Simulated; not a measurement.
**Ag(110) / 5.5 Å vacuum / Al(110): current against voltage**

Do two unlike metals across vacuum rectify? Test case: Ag(110) / 5.5 Å vacuum / Al(110).

Main program and level: unnamed code; plane-wave DFT, PBE, PAW files; density and current solved under bias between two reservoirs (Landauer), atoms on ideal sites.

## (1) The structure

The cell holds 34 atoms: 17 Ag and 17 Al. Its edges and angles: a = 2.889 Å, b = 4.086 Å, c = 65.087 Å, α = 90.0°, β = 90.0°, γ = 90.0°. It derives from Ag and Al. Regions: left lead, 17 atoms (17 Ag); right lead, 17 atoms (17 Al). Vacuum lies along c.

## (2) Current against voltage

The density is solved on a 7×5 mesh with one point along the slab's normal, since vacuum closes the cell; the transmission takes a finer 14×10 mesh, because tunnelling weighs small parts of the zone. The current is taken at 300 K, and the energy step of 0.036 eV resolves that Fermi function; the density is filled with the wider smearing of 0.1 eV, which the coarser mesh needs. The outer part of each lead acts as a reservoir. Both signs of the bias are run because the two electrodes differ.

Input file input.yaml:

```yaml
crystal:
  lattice:
    - [2.8893797293, 0.0, 0.0]
    - [0.0, 4.0862, 0.0]
    - [0.0, 0.0, 65.0873420763]
  atoms:
    - { symbol: Ag, position: [0.0, 0.0, 0.1075477931] }
    - { symbol: Ag, position: [0.5, 0.5, 0.1297439655] }
    - { symbol: Ag, position: [0.0, 0.0, 0.1519401379] }
    - { symbol: Ag, position: [0.5, 0.5, 0.1741363103] }
    - { symbol: Ag, position: [0.0, 0.0, 0.1963324826] }
    - { symbol: Ag, position: [0.5, 0.5, 0.218528655] }
    - { symbol: Ag, position: [0.0, 0.0, 0.2407248274] }
    - { symbol: Ag, position: [0.5, 0.5, 0.2629209998] }
    - { symbol: Ag, position: [0.0, 0.0, 0.2851171722] }
    - { symbol: Ag, position: [0.5, 0.5, 0.3073133446] }
    - { symbol: Ag, position: [0.0, 0.0, 0.3295095169] }
    - { symbol: Ag, position: [0.5, 0.5, 0.3517056893] }
    - { symbol: Ag, position: [0.0, 0.0, 0.3739018617] }
    - { symbol: Ag, position: [0.5, 0.5, 0.3960980341] }
    - { symbol: Ag, position: [0.0, 0.0, 0.4182942065] }
    - { symbol: Ag, position: [0.5, 0.5, 0.4404903789] }
    - { symbol: Ag, position: [0.0, 0.0, 0.4626865512] }
    - { symbol: Al, position: [0.0, 0.0, 0.5471883887] }
    - { symbol: Al, position: [0.5, 0.5, 0.5687673773] }
    - { symbol: Al, position: [0.0, 0.0, 0.590346366] }
    - { symbol: Al, position: [0.5, 0.5, 0.6119253546] }
    - { symbol: Al, position: [0.0, 0.0, 0.6335043432] }
    - { symbol: Al, position: [0.5, 0.5, 0.6550833319] }
    - { symbol: Al, position: [0.0, 0.0, 0.6766623205] }
    - { symbol: Al, position: [0.5, 0.5, 0.6982413091] }
    - { symbol: Al, position: [0.0, 0.0, 0.7198202978] }
    - { symbol: Al, position: [0.5, 0.5, 0.7413992864] }
    - { symbol: Al, position: [0.0, 0.0, 0.7629782751] }
    - { symbol: Al, position: [0.5, 0.5, 0.7845572637] }
    - { symbol: Al, position: [0.0, 0.0, 0.8061362523] }
    - { symbol: Al, position: [0.5, 0.5, 0.827715241] }
    - { symbol: Al, position: [0.0, 0.0, 0.8492942296] }
    - { symbol: Al, position: [0.5, 0.5, 0.8708732182] }
    - { symbol: Al, position: [0.0, 0.0, 0.8924522069] }
kpoints:
  mp_grid: { grid: [7, 5, 1] }
hamiltonian:
  xc: pbe
scf:
  occupations: { method: fermi_dirac, width: 0.1 }
  max_iter: 80
output:
  current_voltage:
    leads: [[7, 9], [24, 26]]
    bias: [0.5, -0.5, 1.0, -1.0]
    kmesh: [14, 10]
    de: 0.036
    electrode_ends: [16, 17]
  write_potential: true
  write_density: true
  volumetric_format: npy
  elf: true
```

Run with:

```sh
$ dft run input.yaml --threads 4 --pin off --max-ram 15360MiB --backend cpu --events-out ev --progress --plain --runs-dir out
```

Numbers of over 12 decimals in the logs are rounded to 6 here.

What it wrote:

```text
Engine: dft, aarch64-unknown-linux-gnu
Pseudopotentials: kind: paw
Pseudopotential: Ag, paw, valence charge 19, recommended cutoff 420 eV (normal), Ag.paw
Pseudopotential: Al, paw, valence charge 3, recommended cutoff 420 eV (normal), Al.paw
Functional definition: PBE
  parameter kappa = 0.804
  parameter beta = 0.066725
  exchange = pbe_x(kappa = kappa, mu = beta*pi^2/3)
  correlation = pbe_c(beta = beta)
Crystal: 34 atoms, lattice volume = 768.459 Å³
Basis set: ecut = 420 eV, 14993 PW (Γ)
Bands: 225, of which v1, the nominal top of the filled ones, is band 187 counted from 1 (186 counted from 0)
Symmetry: 4 space group operations
Space group: Pmm2 (ITA 25), of the structure as read, at distance tolerance 9.2e-5 Å
k-points: 12 of 35
Non-local potential: Ag, projectors of the file, l = 0: 3, l = 1: 2, l = 2: 2, l = 3: 1
Non-local potential: Al, projectors of the file, l = 0: 2, l = 1: 2, l = 2: 1
PAW form: soft (Blöchl's): semilocal exchange-correlation on the pseudo side does not see the compensation charge
PAW one-centre angular grid: Ag, 590 points (default); XC on 64 Gauss nodes
PAW one-centre angular grid: Al, 110 points (default); XC on 64 Gauss nodes
Initial density: superposition of atomic densities (neutral atoms: chi_scale 0, normalization atom), corrected by the library's trained network
Initial wavefunctions: pseudopotential atomic-orbital guess
Functional: x = pbe(κ = 0.804, μ = 0.219515), c = pbe(β = 0.066725)
SCF iter   1: F=—  HF=-138174.408945 eV  |F-HF|=—  |Δ(HF+E_count)|=         —  Δρ=1.45e-3  dr2=1.11e0  ethr=1.77e-3  ⟨swp⟩=7.1  Hψ=10644  notcnv=0  defer=95
preconditioner: auto → LDOS  [metal: Δε(μ)=0.012 eV  Ē_g=7.271 eV  σ=0.100 eV  W_gap=0.03  n_scr=170 (ndim 8)  ℏωp=20.7 eV  f_vac=0.218  D(μ)=10.55/eV (n_scr^D=46)  β→1.0]
SCF iter   2: F=—  HF=-138174.413032 eV  |F-HF|=—  |Δ(HF+E_count)|=   4.09e-3  Δρ=6.67e-4  dr2=1.61e-2  ethr=2.96e-4  ⟨swp⟩=1.2  Hψ=3118  notcnv=0  defer=123
SCF iter   3: F=—  HF=-138174.414386 eV  |F-HF|=—  |Δ(HF+E_count)|=   1.35e-3  Δρ=4.70e-4  dr2=1.67e-3  ethr=4.29e-6  ⟨swp⟩=2.4  Hψ=4406  notcnv=0  defer=123
SCF iter   4: F=—  HF=-138174.414054 eV  |F-HF|=—  |Δ(HF+E_count)|=   3.33e-4  Δρ=1.98e-4  dr2=3.67e-4  ethr=4.48e-7  ⟨swp⟩=2.9  Hψ=4818  notcnv=0  defer=123
SCF iter   5: F=—  HF=-138174.413968 eV  |F-HF|=—  |Δ(HF+E_count)|=   8.61e-5  Δρ=2.64e-5  dr2=1.42e-5  ethr=9.80e-8  ⟨swp⟩=2.8  Hψ=4313  notcnv=0  defer=123
SCF iter   6: F=—  HF=-138174.414077 eV  |F-HF|=—  |Δ(HF+E_count)|=   1.09e-4  Δρ=1.15e-5  dr2=1.62e-6  ethr=3.79e-9  ⟨swp⟩=2.0  Hψ=4605  notcnv=0  defer=123
SCF iter   7: F=—  HF=-138174.414077 eV  |F-HF|=—  |Δ(HF+E_count)|=   7.03e-8  Δρ=4.14e-6  dr2=2.11e-7  ethr=4.32e-10  ⟨swp⟩=2.0  Hψ=4592  notcnv=0  defer=123
SCF iter   8: F=-138174.414077 eV  HF=-138174.414077 eV  |F-HF|=2.63e-8  |Δ(HF+E_count)|=   1.62e-8  Δρ=1.36e-6  dr2=4.51e-8  ethr=2.67e-11  ⟨swp⟩=15.9  Hψ=10388  notcnv=0
SCF 1 converged in 8 iterations: F = -138174.414077 eV  dr2 = 4.51e-8
  greatest PAW one-centre occupation: 1.000 electrons in one spin orbital (limit 2), on the Ag atom at site 7 (counted from 0), in its partial waves of l = 0
bias +0 V, iteration  1: dr2 6.51e-2 eV, mean Fermi level 8.4410 eV
bias +0 V, iteration  2: dr2 5.98e-3 eV, mean Fermi level 8.4393 eV
bias +0 V, iteration  3: dr2 2.95e-4 eV, mean Fermi level 8.4400 eV
bias +0 V, iteration  4: dr2 3.54e-5 eV, mean Fermi level 8.4400 eV
bias +0 V, iteration  5: dr2 4.74e-6 eV, mean Fermi level 8.4401 eV
bias +0 V, iteration  6: dr2 1.74e-7 eV, mean Fermi level 8.4402 eV
bias +0 V, iteration  7: dr2 2.94e-8 eV, mean Fermi level 8.4402 eV
bias +0.5 V, iteration  1: dr2 1.02e2 eV, mean Fermi level 8.4957 eV
bias +0.5 V, iteration  2: dr2 8.20e0 eV, mean Fermi level 8.4599 eV
bias +0.5 V, iteration  3: dr2 5.23e-2 eV, mean Fermi level 8.4430 eV
bias +0.5 V, iteration  4: dr2 6.44e-4 eV, mean Fermi level 8.4412 eV
bias +0.5 V, iteration  5: dr2 5.88e-5 eV, mean Fermi level 8.4411 eV
bias +0.5 V, iteration  6: dr2 3.81e-6 eV, mean Fermi level 8.4411 eV
bias +0.5 V, iteration  7: dr2 2.54e-6 eV, mean Fermi level 8.4411 eV
bias +0.5 V, iteration  8: dr2 2.30e-7 eV, mean Fermi level 8.4411 eV
bias +0.5 V, iteration  9: dr2 1.70e-8 eV, mean Fermi level 8.4411 eV
bias -0.5 V, iteration  1: dr2 9.21e-4 eV, mean Fermi level 8.4382 eV
bias -0.5 V, iteration  2: dr2 1.27e-4 eV, mean Fermi level 8.4394 eV
bias -0.5 V, iteration  3: dr2 3.38e-6 eV, mean Fermi level 8.4401 eV
bias -0.5 V, iteration  4: dr2 2.76e-7 eV, mean Fermi level 8.4403 eV
bias -0.5 V, iteration  5: dr2 4.75e-8 eV, mean Fermi level 8.4403 eV
bias +1 V, iteration  1: dr2 4.77e-3 eV, mean Fermi level 8.4380 eV
bias +1 V, iteration  2: dr2 1.92e-4 eV, mean Fermi level 8.4400 eV
bias +1 V, iteration  3: dr2 1.79e-5 eV, mean Fermi level 8.4409 eV
bias +1 V, iteration  4: dr2 1.78e-5 eV, mean Fermi level 8.4414 eV
bias +1 V, iteration  5: dr2 7.99e-7 eV, mean Fermi level 8.4414 eV
bias +1 V, iteration  6: dr2 2.80e-7 eV, mean Fermi level 8.4414 eV
bias +1 V, iteration  7: dr2 1.24e-8 eV, mean Fermi level 8.4414 eV
bias -1 V, iteration  1: dr2 4.17e-3 eV, mean Fermi level 8.4370 eV
bias -1 V, iteration  2: dr2 3.48e-4 eV, mean Fermi level 8.4389 eV
bias -1 V, iteration  3: dr2 1.12e-5 eV, mean Fermi level 8.4397 eV
bias -1 V, iteration  4: dr2 7.78e-6 eV, mean Fermi level 8.4401 eV
bias -1 V, iteration  5: dr2 3.62e-7 eV, mean Fermi level 8.4400 eV
bias -1 V, iteration  6: dr2 6.74e-8 eV, mean Fermi level 8.4401 eV
transmission: 144 of 1440 steps passed
transmission: 294 of 1440 steps passed
[...]
transmission: 1440 of 1440 steps passed
WARN: The output density's exchange-correlation potential varies sharply where the density is thin. Do not read a vacuum level from v_tot or v_xc, or from such a field of the output density. On a cell that repeats whose density bears no net charge and no dipole along the vacuum's axis use v_es (v_loc + v_h of the components); under efield.dipole_correction with no amplitude use v_es + v_field, which holds any externa [...]
SCF converged after 8 iterations
Free energy (F): -138174.414077 eV
Harris-Foulkes:  -138174.414077 eV  (|F-HF|=2.63e-8)
Internal energy: -138174.055831 eV  (E = F + TS)
E sigma→0 (E₀):  -138174.234954 eV
Entropy (-TS):   -0.358246 eV (-10.537 meV/atom)
Fermi energy:    8.434471 eV
--- Per-component energies (eV) ---
  E_band       = -6647.950267
  E_kinetic    = 9345.857532
  E_local      = -2569999.729411  (includes V_loc(G=0)·N_el)
  E_nonlocal   = 1536.553426
  E_hartree    = 1282004.138752
  E_xc         = -3813.628413
  E_vxc        = -4479.257701  (∫ρ·V_xc dr)
  E_paw        = -74279.421006  (= ΣΔE_a)
  E_vpaw       = -7059.348016  (= ΣTr[D̂ρ^β])
  E_aug_tail   = 0.005518  (compensation charges beyond the density's cutoff)
  E_ewald      = 1217032.167771
  E_smearing   = -0.358246  (= −TS)
  E_closure    = -0.000000  (closes the sum)
  Σ components = -138174.414077   (vs F -138174.414077, Δ=0.00e0)
--- Band table (eV; the first three rows and the last of 12) ---
  k-point 0: bands = [... 183 lower, 7.4289, 7.4976, 7.7980, 8.1410, 8.1691, 8.3560, 8.9053, 8.9094, ... 34 higher]
  k-point 1: bands = [... 183 lower, 7.6408, 7.9224, 8.1510, 8.4764, 8.5928, 8.7155, 9.1097, 9.1179, ... 34 higher]
  k-point 2: bands = [... 183 lower, 6.5486, 6.8391, 6.9305, 7.1837, 7.2121, 7.4992, 7.9873, 8.0499, ... 34 higher]
  k-point 11: bands = [... 183 lower, 7.4820, 7.5127, 8.0414, 8.0679, 8.0904, 8.5047, 8.6572, 8.6582, ... 34 higher]
--- Current–voltage curve ---
  leads      : [7, 9] from 7.00 to 30.12 and [24, 26] from 35.62 to 58.09 Å, reservoirs outside 21.71 and 43.79
  electrodes : end at 30.12 and 35.62 Å
  density    : 268 bands, filled at a thermal energy of 1.000e-1 eV; current at 300 K
  bias (V)   current (A)   every other point   every other energy   edges, levels   drop (V)   electrons moved   misfit (meV)   iterations
        +0      0.0000e0            0.0000e0             0.0000e0        0.0000e0     +0.000            0.00e0           71.2   7
      +0.5     1.1171e-6           1.3654e-6            1.1186e-6       2.7089e-9     +0.491           1.11e-2           71.7   9
      -0.5    -1.2333e-6          -9.5555e-7           -1.2373e-6      7.6799e-10     -0.490          -1.10e-2           71.2   5
        +1     2.2754e-6           2.4632e-6            2.2788e-6       5.2746e-9     +0.983           2.24e-2           72.4   7
        -1    -2.4434e-6          -1.9659e-6           -2.4440e-6      9.3983e-10     -0.982          -2.21e-2           70.7   6
  At 0 V the conductance is 2.9529e-6 S, 2.5011e13 S/m².
```

Run time: 24 min. Hardware: 4 threads of Arm Neoverse V2, shared host; peak memory 5.3 GiB; 88 min of CPU time.

Reading the cycles: dr2 is the Hartree energy of the density residual (eV), the measure of convergence; HF is the Harris–Foulkes estimate of the energy, which meets the free energy F at convergence.

Numbers from this step:

```
free energy                               : -138174.4141 eV
energy at zero smearing                   : -138174.2350 eV
Fermi energy                              : 8.434 eV
conductance at 0 V                        : 2.50e13 S/m²
conductance at 0 V per cell               : 0.03811 G₀
current at 0.5 V                          : 1.12e-6 A
voltage drop at 0.5 V                     : 0.4905 V
current at -0.5 V                         : -1.23e-6 A
voltage drop at -0.5 V                    : -0.4902 V
current at 1 V                            : 2.28e-6 A
voltage drop at 1 V                       : 0.9827 V
current at -1 V                           : -2.44e-6 A
voltage drop at -1 V                      : -0.9815 V
cell area                                 : 11.81 Å²
I/V at the lowest positive bias, per cell : 0.02883 G₀
```

Cell area 11.807 Å². Table of current through one cell, I by bias:

| bias (V) | current through one cell, I (μA) |
| --- | --- |
| -1.000 | -2.44 |
| -0.500 | -1.23 |
| 0.000 | 0 |
| 0.500 | 1.12 |
| 1.000 | 2.28 |

Curves for up to five of the biases; the window between the two Fermi levels is ±V/2. The transmission per spin, zone mean by energy, zero at the mean Fermi level; read off at these points:

| energy (eV) | 0 V | 0.5 V | -0.5 V | 1 V | -1 V |
| --- | --- | --- | --- | --- | --- |
| -0.792 | - | - | - | 0.0143 | 0.0185 |
| -0.720 | - | - | - | 0.0155 | 0.0187 |
| -0.648 | - | - | - | 0.0183 | 0.0193 |
| -0.540 | - | 0.0188 | 0.0231 | 0.0213 | 0.0223 |
| -0.468 | - | 0.0203 | 0.0205 | 0.0312 | 0.0227 |
| -0.396 | - | 0.0239 | 0.0236 | 0.0219 | 0.0201 |
| -0.324 | - | 0.0252 | 0.0221 | 0.0198 | 0.0234 |
| -0.252 | 0.0247 | 0.0367 | 0.0222 | 0.0246 | 0.0244 |
| -0.144 | 0.0377 | 0.0275 | 0.0239 | 0.0238 | 0.0243 |
| -0.072 | 0.0319 | 0.0254 | 0.0256 | 0.0241 | 0.0263 |
| 0.000 | 0.0487 | 0.0346 | 0.0306 | 0.0301 | 0.0298 |
| 0.072 | 0.0316 | 0.0272 | 0.0336 | 0.0236 | 0.0286 |
| 0.108 | 0.0342 | 0.0295 | 0.0395 | 0.0272 | 0.0299 |
| 0.144 | 0.0316 | 0.0286 | 0.0329 | 0.0421 | 0.0306 |
| 0.216 | 0.0339 | 0.0314 | 0.0441 | 0.0316 | 0.0343 |
| 0.252 | 0.0290 | 0.0324 | 0.0480 | 0.0328 | 0.0370 |
| 0.324 | - | 0.0291 | 0.0376 | 0.0426 | 0.0427 |
| 0.396 | - | 0.0382 | 0.0369 | 0.0393 | 0.0430 |
| 0.468 | - | 0.0388 | 0.0441 | 0.0412 | 0.0629 |
| 0.540 | - | 0.0460 | 0.0399 | 0.0480 | 0.0443 |
| 0.648 | - | - | - | 0.0499 | 0.0470 |
| 0.720 | - | - | - | 0.0636 | 0.0538 |
| 0.792 | - | - | - | 0.0621 | 0.0466 |

Open channels of the leads at 0 V, zone mean against energy, zero at the Fermi level:

| energy (eV) | channels left | channels right |
| --- | --- | --- |
| -0.288 | 1.34 | 2.08 |
| -0.252 | 1.36 | 2.14 |
| -0.216 | 1.39 | 2.16 |
| -0.180 | 1.39 | 2.22 |
| -0.144 | 1.44 | 2.16 |
| -0.108 | 1.39 | 2.11 |
| -0.072 | 1.42 | 2.16 |
| -0.036 | 1.41 | 2.15 |
| 0.000 | 1.42 | 2.15 |
| 0.036 | 1.42 | 2.15 |
| 0.072 | 1.39 | 2.21 |
| 0.108 | 1.42 | 2.35 |
| 0.144 | 1.42 | 2.24 |
| 0.180 | 1.42 | 2.26 |
| 0.216 | 1.42 | 2.29 |
| 0.252 | 1.42 | 2.28 |
| 0.288 | 1.42 | 2.28 |

Hartree potential energy less that at 0 V, planar mean against z:

| z (Å) | 0.5 V (eV) | -0.5 V (eV) | 1 V (eV) | -1 V (eV) |
| --- | --- | --- | --- | --- |
| 2.5 | 0.105 | -0.115 | 0.211 | -0.228 |
| 5.0 | 0.218 | -0.222 | 0.437 | -0.445 |
| 7.5 | 0.249 | -0.247 | 0.498 | -0.494 |
| 10.0 | 0.249 | -0.247 | 0.498 | -0.495 |
| 12.5 | 0.248 | -0.248 | 0.496 | -0.497 |
| 15.0 | 0.247 | -0.247 | 0.494 | -0.494 |
| 17.5 | 0.246 | -0.244 | 0.492 | -0.488 |
| 20.0 | 0.246 | -0.243 | 0.492 | -0.486 |
| 22.5 | 0.246 | -0.242 | 0.493 | -0.486 |
| 25.0 | 0.247 | -0.244 | 0.494 | -0.490 |
| 27.5 | 0.246 | -0.243 | 0.493 | -0.488 |
| 30.0 | 0.245 | -0.240 | 0.491 | -0.482 |
| 32.5 | 0.0502 | -0.0438 | 0.107 | -0.0777 |
| 35.0 | -0.246 | 0.247 | -0.494 | 0.495 |
| 37.5 | -0.245 | 0.246 | -0.492 | 0.491 |
| 40.0 | -0.246 | 0.248 | -0.494 | 0.495 |
| 42.5 | -0.245 | 0.247 | -0.492 | 0.495 |
| 45.0 | -0.240 | 0.247 | -0.482 | 0.494 |
| 47.5 | -0.244 | 0.248 | -0.489 | 0.496 |
| 50.0 | -0.250 | 0.248 | -0.501 | 0.497 |
| 52.5 | -0.250 | 0.249 | -0.501 | 0.498 |
| 55.0 | -0.245 | 0.250 | -0.492 | 0.499 |
| 57.5 | -0.244 | 0.250 | -0.491 | 0.499 |
| 60.0 | -0.240 | 0.227 | -0.479 | 0.454 |
| 62.5 | -0.135 | 0.120 | -0.269 | 0.240 |
| 65.0 | -0.0175 | 0.00482 | -0.0333 | 0.0104 |

Valence density in the ca plane at fractional y = 0.000, with atoms of Ag and Al within 0.2 Å of it. It is the smooth field of the valence electrons, not physical close to the nuclei.

Ten steps, logarithmic in the rise over the least value, from '0' (0 e/Å³) to '9' (17 e/Å³), each cell a mean:
```
74213799741147997410000000011001111110011111
52112577521125775210000000011111111111111111
21111233211112332100000000011111111111111111
11001111110011111000000000001111111111111111
11101122110011221100000000001111111111111111
42111355421123553100000000011111111111111111
63113688631136886310000000011111111110111111
85224799842148998410000000011001111110011111
```
Columns run along c (16.0 Å, from fractional 0.38 to 0.63 of the cell), rows up along a (2.9 Å). Atoms in or near the plane, at fractional coordinates: Ag at (0.42, 0.00), Ag at (0.46, 0.00), Al at (0.55, 0.00), Al at (0.59, 0.00).

ELF in the ca plane at fractional y = 0.000, with atoms of Ag and Al within 0.2 Å of it. It is the smooth field of the valence electrons, not physical close to the nuclei.

Ten even steps from '0' (0.01) to '9' (0.87), each cell a mean:
```
63113688631136886321000048995221567611026775
42112455421124554211000036999534555642256555
21111222211112232211000025799986433456664334
11111111111111111111000014689985322356653224
11111122111111222111000024789986323456654334
32112344321123443211000026899865444554555445
53112577531135775311000037997212566620036665
64213689631136896421000048994351577612216775
```
Columns run along c (16.0 Å, from fractional 0.38 to 0.63 of the cell), rows up along a (2.9 Å). Atoms in or near the plane, at fractional coordinates: Ag at (0.42, 0.00), Ag at (0.46, 0.00), Al at (0.55, 0.00), Al at (0.59, 0.00).

Electrostatic potential energy in the ca plane at fractional y = 0.000, with atoms of Ag and Al within 0.2 Å of it. With pseudopotentials it is smooth inside the atoms' cores, unlike the true potential.

Values in eV, 5 rows by 16 columns, each cell a mean:
```
 -7   1 -26  -3  -2 -26   0  12  12   9  -5  -5   5  -6  -3   2
  7   9  -2   8   8  -2   9  12  12  11   3   3   9   1   5   8
 10  11   8  11  11   8  11  12  12  12   8   8  10   7   9  10
  2   7 -12   5   5 -11   6  12  12  10  -2  -1   8  -4   1   7
-10  -1 -29  -6  -4 -29  -2  12  12   9  -4  -4   4  -3  -4   1
```
Columns run along c (16.0 Å, from fractional 0.38 to 0.63 of the cell; values clipped at the 3rd and 97th percentile), rows up along a (2.9 Å). Atoms in or near the plane, at fractional coordinates: Ag at (0.42, 0.00), Ag at (0.46, 0.00), Al at (0.55, 0.00), Al at (0.59, 0.00).

The biased cycles converged, and the potential of a lead differs from one period to the next by at most 72 meV, more than the few hundredths of an eV wanted.

By hand: at 1 V the transmission averages 0.0293 per spin between −V/2 and V/2, so I ≈ G0 T V = 7.748×10⁻⁵ S × 0.0293 × 1 V = 2.3e-6 A, against 2.3e-6 A from the program's sum.

## (3) Slope of the curve

This step: plane-wave DFT, PBE, PAW files; density and current solved under bias between two reservoirs (Landauer), differences of the sweep.

The dI/dV by differences by bias:

| bias (V) | dI/dV by differences (G0 a cell) |
| --- | --- |
| -0.750 | 0.0312 |
| -0.250 | 0.0318 |
| 0.250 | 0.0288 |
| 0.750 | 0.0299 |

Rectification, by row:

| \|V\| (V) | I(+V) / \|I(-V)\| |
| --- | --- |
| 0.5 | 0.9058 |
| 1 | 0.9312 |

## (4) Summary of results

| Property | Result |
| --- | --- |
| conductance at 0 V | 2.5e13 S/m² |
| current density at -1 V | -2.07e13 A/m² |
| current density at -0.5 V | -1.04e13 A/m² |
| current density at 0.5 V | 9.46e12 A/m² |
| current density at 1 V | 1.93e13 A/m² |
| voltage drop at 1 V | 0.983 V |

In words: The junction passes 1.9e13 A/m² at 1 V and has a conductance of 2.5e13 S/m² at 0 V. With 0.038 G0 per surface cell the junction is in the tunnelling regime. 98.3 % of the bias falls between the cuts in the two leads at 1 V, the rest at the reservoirs. From 0.5 to 1 V in size, I/V changes by a factor of 1.0 on the positive branch (near linear) and 0.99 on the negative one (near linear). The conductance at 0 V is 1.3 times I/V at 0.5 V: the 0 V transmission averaged over ±0.25 eV is 0.033; the step from there to 0.029 is the change of the transmission under bias. At ±1 V the two directions differ by 7.4 % (25 % on the half mesh), too little to show a rectification. The leads' potential fails to repeat by up to 72 meV, more than the few hundredths of an eV wanted. On every other k-point the current differs by up to 23 % (at -0.5 V), so the mesh isn't converged. Al(110) is stretched by 0.94 % in plane to fit Ag(110), at its own atomic volume.

[Logs are printed without paths, hosts, clocks, repeated set-up lines and the standing remarks that a program may print on its own settings, such as how far it seeks lower states.]

[Hosts, paths, dates, database ids (printed as entryN), source tags and the programs' standing remarks are cut or masked in the printed files.]
